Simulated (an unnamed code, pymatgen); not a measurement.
# Ti3Mo: calculated diffraction lines

```cif
data_sample
_cell_length_a 4.06015
_cell_length_b 4.06015
_cell_length_c 4.06015
_cell_angle_alpha 90.0000
_cell_angle_beta 90.0000
_cell_angle_gamma 90.0000
_space_group_name_H-M_alt 'Pm-3m'
_space_group_IT_number 221
loop_
_space_group_symop_operation_xyz
  'x,y,z'
  '-x,-y,-z'
  '-y,x,z'
  'y,-x,-z'
  '-x,-y,z'
  'x,y,-z'
  'y,-x,z'
  '-y,x,-z'
  'x,-y,-z'
  '-x,y,z'
  '-y,-x,-z'
  'y,x,z'
  '-x,y,-z'
  'x,-y,z'
  'y,x,-z'
  '-y,-x,z'
  'z,x,y'
  '-z,-x,-y'
  'z,-y,x'
  '-z,y,-x'
  'z,-x,-y'
  '-z,x,y'
  'z,y,-x'
  '-z,-y,x'
  '-z,x,-y'
  'z,-x,y'
  '-z,-y,-x'
  'z,y,x'
  '-z,-x,y'
  'z,x,-y'
  '-z,y,x'
  'z,-y,-x'
  'y,z,x'
  '-y,-z,-x'
  'x,z,-y'
  '-x,-z,y'
  '-y,z,-x'
  'y,-z,x'
  '-x,z,y'
  'x,-z,-y'
  '-y,-z,x'
  'y,z,-x'
  '-x,-z,-y'
  'x,z,y'
  'y,-z,-x'
  '-y,z,x'
  'x,-z,y'
  '-x,z,-y'
loop_
_atom_site_label
_atom_site_type_symbol
_atom_site_fract_x
_atom_site_fract_y
_atom_site_fract_z
_atom_site_occupancy
  Mo1 Mo 0.000000 0.000000 0.000000 1
  Ti1 Ti 0.500000 0.500000 0.000000 1
```

A made-up structure: cell and coordinates come from a PBE relaxation of a made-up starting structure.

Give the powder pattern for Co Kα (mean) X-rays, λ = 1.79026 Å, 2θ from 10° to 120° (all lines; no thermal factor).

```csv
2θ (°),d (Å),I,hkl
25.473,4.0602,14.5,100
36.334,2.8710,12.0,110
44.898,2.3441,100.0,111
52.327,2.0301,46.9,200
59.073,1.8158,6.2,210
65.372,1.6575,4.7,211
77.155,1.4355,28.9,220
82.814,1.3534,3.3,"221, 300"
88.402,1.2839,2.4,310
93.975,1.2242,38.0,311
99.587,1.1721,11.8,222
105.293,1.1261,2.1,320
111.159,1.0851,4.4,321
```

The strongest lines are 111 at 44.90°, 200 at 52.33° and 311 at 93.97°. These are simulated lines (pymatgen; kinematic powder X-ray diffraction, neutral independent atoms without anomalous dispersion, Lorentz-polarisation factor of an unpolarised beam without monochromator).

Intensity goes as |F|² × multiplicity × Lorentz-polarisation factor, with F = Σ f exp(−B s²) × Σ exp 2πi(hx + ky + lz) over the elements, s = sin θ/λ (f in electrons):

| hkl | s (Å⁻¹) | Mo: f·T × phase sum | Ti: f·T × phase sum | abs F | m | LP | I |
| --- | --- | --- | --- | --- | --- | --- | --- |
| 111 | 0.213 | 32.50 × (1.00) | 15.63 × (3.00) | 79.4 | 8 | 11.1 | 100.0 |
| 320 | 0.444 | 23.42 × (1.00) | 10.09 × (-1.00) | 13.3 | 24 | 2.8 | 2.1 |
| 222 | 0.427 | 23.93 × (1.00) | 10.42 × (3.00) | 55.2 | 8 | 2.7 | 11.8 |

For 111, |F| is 100 % of what all atoms in phase would give; for 320 it is 25 %.

What the underlying runs cost (Ti3Mo), all on 4 threads of AMD EPYC 7R13 (Zen 3), shared host:

| program | run | level | atoms | k-mesh | cutoff | wall time |
| --- | --- | --- | --- | --- | --- | --- |
| pymatgen | X-ray powder pattern | – | – | – | – | 2 s |
| unnamed code | cell relaxation | PBE | 4 | 7×7×7 | 420 eV | 5 s |

[Logs are printed without paths, hosts, clocks, repeated set-up lines and the standing remarks that a program may print on its own settings, such as how far it seeks lower states.]

[A formula made up here can match a known compound.]
